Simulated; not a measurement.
# B on Pt(111): change of the work function, part 3 of 4

Aim: the work function of Pt(111) at several coverages of B (fcc site), and the dipole that each adsorbate carries.

Plane-wave DFT, PBE, built-in PAW.

So far, work function, upper face (eV): step 2 (the clean slab) 5.70; step 3 (37 atoms, coverage 0.111 ML, cell 3x3) 5.60.

### 4. The covered slab, k-mesh 6×6×1, coverage 0.25 ML

System of this step: BPt16 (B/Pt(111)). The cell holds 17 atoms: 16 Pt and 1 B. Cell: a = 5.544 Å, b = 5.544 Å, c = 26.510 Å, α = 90.0°, β = 90.0°, γ = 60.0°. Vacuum lies along c.

Another coverage, to see how the dipoles act on each other as their distance changes.

Contents of input.yaml:

```yaml
crystal:
  lattice:
    - [5.5437171645, 1.0e-10, 0.0]
    - [2.7718585822, 4.8009998959, 0.0]
    - [0.0, 0.0, 26.5097656666]
  atoms:
    - { symbol: Pt, position: [0.0, 0.0, 0.3394975313] }
    - { symbol: Pt, position: [0.1666666667, 0.1666666667, 0.4248703364] }
    - { symbol: Pt, position: [0.3333333333, 0.3333333333, 0.5118857979] }
    - { symbol: Pt, position: [0.0, 0.0, 0.5999861958] }
    - { symbol: Pt, position: [0.0, 0.5, 0.3394975313] }
    - { symbol: Pt, position: [0.1666666667, 0.6666666667, 0.4248703364] }
    - { symbol: Pt, position: [0.3333333333, 0.8333333333, 0.5118857979] }
    - { symbol: Pt, position: [0.0, 0.5, 0.5999861958] }
    - { symbol: Pt, position: [0.5, 0.0, 0.3394975313] }
    - { symbol: Pt, position: [0.6666666667, 0.1666666667, 0.4248703364] }
    - { symbol: Pt, position: [0.8333333333, 0.3333333333, 0.5118857979] }
    - { symbol: Pt, position: [0.5, 0.0, 0.5999861958] }
    - { symbol: Pt, position: [0.5, 0.5, 0.3394975313] }
    - { symbol: Pt, position: [0.6666666667, 0.6666666667, 0.4248703364] }
    - { symbol: Pt, position: [0.8333333333, 0.8333333333, 0.5118857979] }
    - { symbol: Pt, position: [0.5, 0.5, 0.5999861958] }
    - { symbol: B, position: [0.1666666667, 0.1666666667, 0.6605024687] }
kpoints:
  mp_grid: { grid: [6, 6, 1] }
hamiltonian:
  xc: pbe
scf:
  occupations: { method: fermi_dirac, width: 0.1 }
  convergence: { dr2_threshold: 1.0e-08 }
efield:
  axis: 3
  dipole_correction: true
  ramp_position: 0.97
  ramp_width: 0.06
relax:
  f_tol: 0.02
  max_steps: 60
  constraints: [{ sites: [0, 1, 4, 5, 8, 9, 12, 13] }]
output:
  dos: { projected: true, e_range: [-8, 4] }
  write_potential: true
  write_density: true
  volumetric_format: npy
  elf: true
```

Started as:

```console
> dft run input.yaml --threads 4 --pin off --max-ram 16384MiB --backend cpu --events-out ev --progress --plain --runs-dir out
```

Numbers of over 12 decimals in the logs are rounded to 6 here.

What it wrote:

```text
[...]
Crystal: 17 atoms, lattice volume = 705.568 Å³
Basis set: ecut = 420 eV, 13793 PW (Γ), exchange–correlation on 80×80×360 points (8 copies of the dense FFT grid, shifted against one another)
Bands: 175, of which v1, the nominal top of the filled ones, is band 146 counted from 1 (145 counted from 0)
Symmetry: 6 space group operations
[...]
k-points: 7 of 36 (time reversal used)
[...]
SCF iter   1: F=—  HF=-200519.040936 eV  |F-HF|=—  |Δ(HF+E_count)|=         —  Δρ=7.61e-3  dr2=3.70e0  ethr=1.77e-3  p=-0.020 e·Å  D=-5.04e-3 V/Å  ΔV_dip=0.13 eV  dr2_dipole=5.04e-1  V_vac-E_F(+/−)=5.42/5.29 eV  ⟨swp⟩=7.6  Hψ=5106  notcnv=0  defer=55
[...]
SCF iter  13: F=-200518.966388 eV  HF=-200518.966388 eV  |F-HF|=1.27e-8  |Δ(HF+E_count)|=   6.11e-8  Δρ=4.41e-7  dr2=3.14e-9  ethr=3.44e-12  p=0.005 e·Å  D=1.36e-3 V/Å  ΔV_dip=-0.04 eV  dr2_dipole=4.68e-12  V_vac-E_F(+/−)=5.64/5.68 eV  ⟨swp⟩=15.9  Hψ=8885  notcnv=0
SCF 1 converged in 13 iterations: F = -200518.966388 eV  dr2 = 3.14e-9
[...]
relax step   1: F+E_penalty+E_count = -200518.96638841 eV  Δ(F+E_penalty+E_count) = +0.000e0 eV  max|allowed force component| = 3.544e0 eV/Å  Δτ_max = 0.0000 Å  (13 SCF iters, accepted)
[...]
SCF iter  12: F=-200519.968071 eV  HF=-200519.968071 eV  |F-HF|=1.75e-8  |Δ(HF+E_count)|=   4.24e-8  Δρ=6.46e-7  dr2=5.80e-9  ethr=3.44e-12  p=0.028 e·Å  D=7.19e-3 V/Å  ΔV_dip=-0.19 eV  dr2_dipole=9.50e-11  V_vac-E_F(+/−)=5.49/5.68 eV  ⟨swp⟩=14.9  Hψ=9083  notcnv=0
SCF 2 converged in 12 iterations: F = -200519.968071 eV  dr2 = 5.80e-9
relax step   2: F+E_penalty+E_count = -200519.96807128 eV  Δ(F+E_penalty+E_count) = -1.002e0 eV  max|allowed force component| = 1.668e0 eV/Å  Δτ_max = 0.1857 Å  (12 SCF iters, accepted)
SCF iter   1: F=—  HF=-200520.126929 eV  |F-HF|=—  |Δ(HF+E_count)|=         —  Δρ=5.00e-3  dr2=2.64e-1  ethr=6.23e-4  p=0.028 e·Å  D=7.19e-3 V/Å  ΔV_dip=-0.19 eV  dr2_dipole=1.61e-2  V_vac-E_F(+/−)=5.50/5.69 eV  ⟨swp⟩=4.9  Hψ=3543  notcnv=0  defer=83
[...]
SCF iter  12: F=-200520.073531 eV  HF=-200520.073531 eV  |F-HF|=1.07e-8  |Δ(HF+E_count)|=   2.38e-8  Δρ=3.70e-7  dr2=3.79e-9  ethr=3.44e-12  p=0.027 e·Å  D=6.91e-3 V/Å  ΔV_dip=-0.18 eV  dr2_dipole=8.36e-10  V_vac-E_F(+/−)=5.49/5.68 eV  ⟨swp⟩=14.6  Hψ=8649  notcnv=0
SCF 3 converged in 12 iterations: F = -200520.073531 eV  dr2 = 3.79e-9
[...]
relax step   3: F+E_penalty+E_count = -200520.07353109 eV  Δ(F+E_penalty+E_count) = -1.055e-1 eV  max|allowed force component| = 7.460e-1 eV/Å  Δτ_max = 0.1946 Å  (12 SCF iters, accepted)
[...]
relax step   4: F+E_penalty+E_count = -200520.09508219 eV  Δ(F+E_penalty+E_count) = -2.155e-2 eV  max|allowed force component| = 3.246e-1 eV/Å  Δτ_max = 0.0504 Å  (11 SCF iters, accepted)
SCF iter   1: F=—  HF=-200520.105313 eV  |F-HF|=—  |Δ(HF+E_count)|=         —  Δρ=1.27e-3  dr2=5.92e-3  ethr=3.68e-5  p=0.028 e·Å  D=7.19e-3 V/Å  ΔV_dip=-0.19 eV  dr2_dipole=3.51e-5  V_vac-E_F(+/−)=5.48/5.67 eV  ⟨swp⟩=2.7  Hψ=2191  notcnv=0  defer=83
[...]
SCF iter  10: F=-200520.104066 eV  HF=-200520.104066 eV  |F-HF|=7.57e-9  |Δ(HF+E_count)|=   1.94e-8  Δρ=3.26e-7  dr2=1.20e-9  ethr=3.44e-12  p=0.028 e·Å  D=7.29e-3 V/Å  ΔV_dip=-0.19 eV  dr2_dipole=1.25e-10  V_vac-E_F(+/−)=5.48/5.67 eV  ⟨swp⟩=13.6  Hψ=8014  notcnv=0
SCF 5 converged in 10 iterations: F = -200520.104066 eV  dr2 = 1.20e-9
relax step   5: F+E_penalty+E_count = -200520.10406573 eV  Δ(F+E_penalty+E_count) = -8.984e-3 eV  max|allowed force component| = 1.887e-2 eV/Å  Δτ_max = 0.0216 Å  (10 SCF iters, accepted)
[...]
SCF converged after 10 iterations
Free energy (F): -200520.104066 eV
[...]
Internal energy: -200519.321442 eV  (E = F + TS)
E sigma→0 (E₀):  -200519.712754 eV
Entropy (-TS):   -0.782624 eV (-46.037 meV/atom)
Fermi energy:    4.449494 eV
Dipole field:    D = 0.007286 V/Å  (p = 0.028409 e·Å, saw-weighted, corrected)
Work function:   Φ+ = 5.4800 eV   Φ− = 5.6731 eV
[...]
--- Forces (eV/Å), atoms counted from 1 ---
  atom   1  Pt     0.01845740     0.01065639    -0.47953631
  atom   2  Pt     0.00000000    -0.00000000     0.66840083
  atom   3  Pt     0.00309710     0.00178811    -0.01321264
  atom   4  Pt     0.01634272     0.00943548     0.01670673
  atom   5  Pt     0.00000000    -0.02131277    -0.47953631
  atom   6  Pt    -0.00853013     0.00492487     0.45678623
  atom   7  Pt     0.00000000    -0.00357623    -0.01321264
  atom   8  Pt     0.00000000    -0.01887095     0.01670673
  atom   9  Pt    -0.01845740     0.01065639    -0.47953631
  atom  10  Pt     0.00000000    -0.00984974     0.45678623
  atom  11  Pt    -0.00309710     0.00178811    -0.01321264
  atom  12  Pt    -0.01634272     0.00943548     0.01670673
  atom  13  Pt    -0.00000000     0.00000000    -0.59106576
  atom  14  Pt     0.00853013     0.00492487     0.45678623
  atom  15  Pt     0.00000000     0.00000000     0.00065508
  atom  16  Pt     0.00000000     0.00000000    -0.00341831
  atom  17  B     -0.00000000    -0.00000000    -0.01679916
  max |Σ_I F_I| component: 4.73e-6 eV/Å
--- Band table (eV; the first three rows and the last of 7) ---
  k-point 0: bands = [... 142 lower, 4.7200, 4.8332, 4.8335, 4.8335, 5.0473, 5.0502, 5.0502, 5.0650, ... 25 higher]
  k-point 1: bands = [... 142 lower, 4.4504, 4.5139, 4.5248, 4.5749, 4.7261, 4.7269, 4.7623, 5.0310, ... 25 higher]
  k-point 2: bands = [... 142 lower, 4.0320, 4.2904, 4.3641, 4.3820, 4.4743, 4.6304, 4.7137, 4.7845, ... 25 higher]
  k-point 6: bands = [... 142 lower, 4.0223, 4.0395, 4.0437, 4.0580, 4.1019, 4.1314, 4.1848, 4.1849, ... 25 higher]
--- Relaxed structure (5 steps of the walk, 5 accepted, 0 SCFs on fresh bases) ---
  F+E_penalty+E_count = -200520.10406573 eV   max|allowed force component| = 1.887e-2 eV/Å
  atoms:
[...]
- { symbol: Pt, position: [0.166667, 0.166667, 0.4248703364] }
    - { symbol: Pt, position: [0.332554, 0.332554, 0.512391] }
    - { symbol: Pt, position: [-0.00557917, -0.00557917, 0.605432] }
    - { symbol: Pt, position: [0.0, 0.500000, 0.3394975313] }
    - { symbol: Pt, position: [0.166667, 0.666667, 0.4248703364] }
    - { symbol: Pt, position: [0.332554, 0.834892, 0.512391] }
    - { symbol: Pt, position: [-0.00557917, 0.511158, 0.605432] }
    - { symbol: Pt, position: [0.500000, -1.7959490104895715e-17, 0.3394975313] }
    - { symbol: Pt, position: [0.666667, 0.166667, 0.4248703364] }
    - { symbol: Pt, position: [0.834892, 0.332554, 0.512391] }
    - { symbol: Pt, position: [0.511158, -0.00557917, 0.605432] }
    - { symbol: Pt, position: [0.500000, 0.500000, 0.3394975313] }
    - { symbol: Pt, position: [0.666667, 0.666667, 0.4248703364] }
    - { symbol: Pt, position: [0.833333, 0.833333, 0.513865] }
    - { symbol: Pt, position: [0.500000, 0.500000, 0.598312] }
    - { symbol: B, position: [0.166667, 0.166667, 0.646712] }
```

Wall time 2.8 min (4 threads of Arm Neoverse V1, shared host); peak memory 2.9 GiB.

Relaxation path:

| step | energy less that of the first step (eV) | largest force component (eV/Å) |
| --- | --- | --- |
| 1 | 0.0000 | 3.5443 |
| 2 | -1.0017 | 1.6680 |
| 3 | -1.1071 | 0.7460 |
| 4 | -1.1287 | 0.3246 |
| 5 | -1.1377 | 0.0189 |

The run keeps the 6 symmetry operations that it works with, so distortions that break them were not tested.

The atoms that moved most (Å):

| atom | dx | dy | dz | length |
| --- | --- | --- | --- | --- |
| B17 | 0.000 | 0.000 | -0.366 | 0.366 |
| Pt4 | -0.046 | -0.027 | 0.144 | 0.154 |
| Pt12 | 0.046 | -0.027 | 0.144 | 0.154 |
| Pt8 | 0.000 | 0.054 | 0.144 | 0.154 |
| Pt15 | 0.000 | 0.000 | 0.052 | 0.052 |
| Pt16 | 0.000 | 0.000 | -0.044 | 0.044 |
| Pt11 | 0.006 | -0.004 | 0.013 | 0.015 |
| Pt3 | -0.006 | -0.004 | 0.013 | 0.015 |

The relaxed structure:

```xyz
17
Lattice="5.5437 0.0000 0.0000 2.7719 4.8010 0.0000 0.0000 0.0000 26.5098" Properties=species:S:1:pos:R:3
Pt    0.0000    0.0000    9.0000
Pt    1.3859    0.8002   11.2632
Pt    2.7654    1.5966   13.5834
Pt   -0.0464   -0.0268   16.0498
Pt    1.3859    2.4005    9.0000
Pt    2.7719    3.2007   11.2632
Pt    4.1578    4.0083   13.5834
Pt    1.3859    2.4541   16.0498
Pt    2.7719    0.0000    9.0000
Pt    4.1578    0.8002   11.2632
Pt    5.5502    1.5966   13.5834
Pt    2.8183   -0.0268   16.0498
Pt    4.1578    2.4005    9.0000
Pt    5.5437    3.2007   11.2632
Pt    6.9296    4.0008   13.6224
Pt    4.1578    2.4005   15.8611
B     1.3859    0.8002   17.1442
```

This step gave:

| Property | Result |
| --- | --- |
| energy at zero smearing | -200519.7128 eV |
| work function, upper face | 5.480 eV |
| work function, lower face | 5.673 eV |
| dipole along the normal | 0.02841 e·Å |
| step between the vacuum levels | -0.1932 eV |

The density of states has structure finer than the step of the table below, so its rows give means over 0.5 eV, whole bins alone (the curve runs from -8 to 1.98 eV). Peaks (eV: height): -3.58: 42.3, -3.25: 48.1, -2.26: 43.4, -2.17: 41.4, -1.05: 41.6, -0.66: 43.6, -0.45: 59.7.

Density of states against energy, zero at the Fermi level; means over each step:

energy (eV), density of states (states/eV a cell) and a bar:
```
     -7.5        2.2 
     -7.0        4.5 ##
     -6.5       11.7 ##########
     -6.0       18.1 ################
     -5.5       21.7 ####################
     -5.0       17.7 ################
     -4.5       23.0 #####################
     -4.0       24.7 #######################
     -3.5       31.4 ##############################
     -3.0       30.2 #############################
     -2.5       21.5 ####################
     -2.0       21.8 ####################
     -1.5       26.2 #########################
     -1.0       24.7 #######################
     -0.5       26.7 #########################
      0.0       23.8 ######################
      0.5       10.5 #########
      1.0        4.6 ##
      1.5        6.5 ####
```

Projected DOS per atom over height of the atomic layer and energy from the Fermi level. Layers: Pt4 Pt4 Pt4 Pt4 B from below.

Ten even steps from '_' (0.05 states/eV) to '@' (2.37 states/eV), each cell a mean:
```
________::
..____..--
....____::
--::--::..
##%%**==__
%%****++..
**++==**__
##==**##..
**--****..
**====**..
%%++++**..
@@######__
**##**%%::
==**##**::
====****..
--====++..
==##++==..
--**++--..
..==--::__
..::..____
__________
__________
```
Columns: height of the atomic layer (Å) from 9 to 17.1 (not evenly spaced); rows upwards: energy from the Fermi level (eV) from -7.96 to 1.95.

Valence density in the ca plane at fractional y = 0.167, with atoms of Pt and B within 0.2 Å of it. It is the smooth field of the valence electrons, not physical close to the nuclei.

Ten steps, logarithmic in the rise over the least value, from '0' (0 e/Å³) to '9' (11 e/Å³), each cell a mean:
```
56542233322346653234554321000000000000000000
56532233322346653234554210000000000000000000
44432356643234442223443210000000000000000000
33323589864223322122332110000000000000000000
22223699974222221122222100000000000000000000
23223689974222222122332100000000000000000000
34333467753233332223443210000000000000000000
55532344432345543234554210000000000000000000
56542233322346653234664321000000000000000000
55432344432345543234554321100000000000000000
34333478753234432223344432100000000000000000
22223689974223321112334433200000000000000000
22223699974222221112234333200000000000000000
33323589864223322122334433100000000000000000
45432356543234442223444432100000000000000000
```
Columns run along c (16.0 Å, from fractional 0.32 to 0.93 of the cell), rows up along a (5.5 Å). Atoms in or near the plane, at fractional coordinates: Pt at (0.42, 0.17), Pt at (0.42, 0.67), B at (0.65, 0.17).

ELF in the ca plane at fractional y = 0.167, with atoms of Pt and B within 0.2 Å of it. It is the smooth field of the valence electrons, not physical close to the nuclei.

Values, 8 rows by 16 columns, each cell a mean:
```
0.40 0.26 0.26 0.24 0.33 0.36 0.25 0.37 0.37 0.35 0.09 0.01 0.00 0.00 0.00 0.00
0.29 0.25 0.45 0.35 0.27 0.28 0.21 0.29 0.25 0.11 0.02 0.00 0.00 0.00 0.00 0.00
0.26 0.26 0.63 0.48 0.24 0.22 0.15 0.27 0.22 0.06 0.01 0.00 0.00 0.00 0.00 0.00
0.29 0.25 0.47 0.37 0.26 0.27 0.20 0.30 0.25 0.10 0.01 0.00 0.00 0.00 0.00 0.00
0.40 0.26 0.26 0.24 0.33 0.36 0.25 0.37 0.36 0.34 0.09 0.01 0.00 0.00 0.00 0.00
0.29 0.25 0.45 0.36 0.27 0.29 0.19 0.30 0.58 0.66 0.26 0.02 0.00 0.00 0.00 0.00
0.26 0.26 0.63 0.48 0.24 0.22 0.13 0.33 0.21 0.57 0.36 0.03 0.00 0.00 0.00 0.00
0.29 0.25 0.47 0.37 0.26 0.27 0.19 0.30 0.56 0.66 0.28 0.02 0.00 0.00 0.00 0.00
```
Columns run along c (16.0 Å, from fractional 0.32 to 0.93 of the cell), rows up along a (5.5 Å). Atoms in or near the plane, at fractional coordinates: Pt at (0.42, 0.17), Pt at (0.42, 0.67), B at (0.65, 0.17).

Electrostatic potential energy in the ca plane at fractional y = 0.167, with atoms of Pt and B within 0.2 Å of it. With pseudopotentials it is smooth inside the atoms' cores, unlike the true potential.

Ten even steps from '0' (-54 eV) to '9' (10 eV), each cell a mean:
```
54589988899874468987557899999999999999999999
54689988899874468987557999999999999999999999
77789864578987689998778999999999999999999999
88898610038998899999889999999999999999999999
99998400017999999999999999999999999999999999
99998400027999999999999999999999999999999999
87888731258988889998788999999999999999999999
65689887789875578987557999999999999999999999
54589998899874468986457899999999999999999999
65689877789875578987667899999999999999999999
88898731258988789998887668999999999999999999
99998400027999999999985115899999999999999999
99998400017999999999984004899999999999999999
88898610038998899999886337999999999999999999
76789864578987789998777889999999999999999999
```
Columns run along c (16.0 Å, from fractional 0.32 to 0.93 of the cell; values clipped at the 3rd and 97th percentile), rows up along a (5.5 Å). Atoms in or near the plane, at fractional coordinates: Pt at (0.42, 0.17), Pt at (0.42, 0.67), B at (0.65, 0.17).

The relaxation took 5 steps and lowered the energy by 1.1 eV; the largest force on the free atoms ends at 0.019 eV/Å.

By hand: a sheet of dipoles makes a step −p/(ε₀A) in the electron's potential. With e/ε₀ = 180.95 V·Å, p = 0.02841 e·Å and A = 26.62 Å², that is −180.95 × (0.02841) / 26.62 = -0.193 eV, and the two vacuum levels of the run differ by -0.193 eV.

The covered face has 5.48 eV, -0.22 eV against the clean one; the bare back face has moved by +0.00 eV, a measure of how thin the slab is.

### 5. The covered slab, k-mesh 6×6×1, coverage 0.5 ML

System of this step: BPt8 (B/Pt(111)). The cell holds 18 atoms: 16 Pt and 2 B. Cell: a = 5.544 Å, b = 5.544 Å, c = 26.510 Å, α = 90.0°, β = 90.0°, γ = 60.0°. Vacuum lies along c.

Another coverage, to see how the dipoles act on each other as their distance changes.

Edit input.yaml of step 4 so:

```diff
@@ -23,2 +23,3 @@
     - { symbol: B, position: [0.1666666667, 0.1666666667, 0.6605024687] }
+    - { symbol: B, position: [0.6666666667, 0.1666666667, 0.6605024687] }
 kpoints:
```

What it wrote:

```text
[...]
Crystal: 18 atoms, lattice volume = 705.568 Å³
Basis set: ecut = 420 eV, 13793 PW (Γ), exchange–correlation on 80×80×360 points (8 copies of the dense FFT grid, shifted against one another)
Bands: 177, of which v1, the nominal top of the filled ones, is band 147 counted from 1 (146 counted from 0)
Symmetry: 4 space group operations
[...]
- { symbol: Pt, position: [0.022861, 0.454277, 0.602060] }
[...]
- { symbol: Pt, position: [0.500000, 0.5, 0.339498] }
    - { symbol: Pt, position: [0.666667, 0.6666666667, 0.424870] }
    - { symbol: Pt, position: [0.838445, 0.823109, 0.514939] }
    - { symbol: Pt, position: [0.522861, 0.454277, 0.602060] }
    - { symbol: B, position: [0.174562, 0.150876, 0.650133] }
    - { symbol: B, position: [0.674562, 0.150876, 0.650133] }
[key lines of the parts left out:]
SCF converged after 9 iterations
Free energy (F): -200675.316656 eV
Fermi energy:    4.780460 eV
Dipole field:    D = 0.026520 V/Å  (p = 0.103407 e·Å, saw-weighted, corrected)
Work function:   Φ+ = 5.0029 eV   Φ− = 5.7060 eV
```

It took 7.3 min on 4 threads; peak memory 3.4 GiB; 28 min of CPU time.

Relaxation path:

| step | energy less that of the first step (eV) | largest force component (eV/Å) |
| --- | --- | --- |
| 1 | 0.0000 | 2.9408 |
| 2 | -1.4847 | 1.8009 |
| 3 | -1.7528 | 1.2619 |
| 4 | -1.8706 | 0.1424 |
| 5 | -1.8671 | 0.1541 |
| 6 | -1.8809 | 0.0309 |
| 7 | -1.8814 | 0.0075 |

Relaxation step 5 was tried and not accepted.

Forces are held to the 4 operations that the run works with; a distortion that breaks them can't arise in this run.

The atoms that moved most (Å):

| atom | dx | dy | dz | length |
| --- | --- | --- | --- | --- |
| Pt4 | 0.000 | -0.301 | 0.270 | 0.405 |
| Pt12 | 0.000 | -0.301 | 0.270 | 0.405 |
| B18 | 0.000 | -0.076 | -0.275 | 0.285 |
| B17 | 0.000 | -0.076 | -0.275 | 0.285 |
| Pt16 | 0.000 | -0.220 | 0.055 | 0.226 |
| Pt8 | 0.000 | -0.220 | 0.055 | 0.226 |
| Pt7 | 0.000 | -0.049 | 0.081 | 0.095 |
| Pt15 | 0.000 | -0.049 | 0.081 | 0.095 |

Final coordinates:

```cif
data_structure
_symmetry_space_group_name_H-M 'P 1'
_symmetry_Int_Tables_number 1
_cell_length_a 5.5437
_cell_length_b 5.5437
_cell_length_c 26.5098
_cell_angle_alpha 90.000
_cell_angle_beta 90.000
_cell_angle_gamma 60.000
_cell_volume 705.57
loop_
_atom_site_label
_atom_site_type_symbol
_atom_site_fract_x
_atom_site_fract_y
_atom_site_fract_z
_atom_site_occupancy
Pt1 Pt 0.00000 0.00000 0.33950 1
Pt2 Pt 0.16667 0.16667 0.42487 1
Pt3 Pt 0.33950 0.32100 0.51172 1
Pt4 Pt 0.03139 0.93722 0.61019 1
Pt5 Pt 0.00000 0.50000 0.33950 1
Pt6 Pt 0.16667 0.66667 0.42487 1
Pt7 Pt 0.33845 0.82311 0.51494 1
Pt8 Pt 0.02286 0.45428 0.60206 1
Pt9 Pt 0.50000 0.00000 0.33950 1
Pt10 Pt 0.66667 0.16667 0.42487 1
Pt11 Pt 0.83950 0.32100 0.51172 1
Pt12 Pt 0.53139 0.93722 0.61019 1
Pt13 Pt 0.50000 0.50000 0.33950 1
Pt14 Pt 0.66667 0.66667 0.42487 1
Pt15 Pt 0.83845 0.82311 0.51494 1
Pt16 Pt 0.52286 0.45428 0.60206 1
B17 B 0.17456 0.15088 0.65013 1
B18 B 0.67456 0.15088 0.65013 1
```

[end of part 3 of 4]

[Logs are printed without paths, hosts, clocks, repeated set-up lines and the standing remarks that a program may print on its own settings, such as how far it seeks lower states.]

[Hosts, paths, dates, database ids (printed as entryN), source tags and the programs' standing remarks are cut or masked in the printed files.]

[Maps of the electrostatic potential energy from the program leave out the sawtooth potential of an applied field or a dipole correction, so their vacuum need not be flat; planar profiles and work functions include it.]
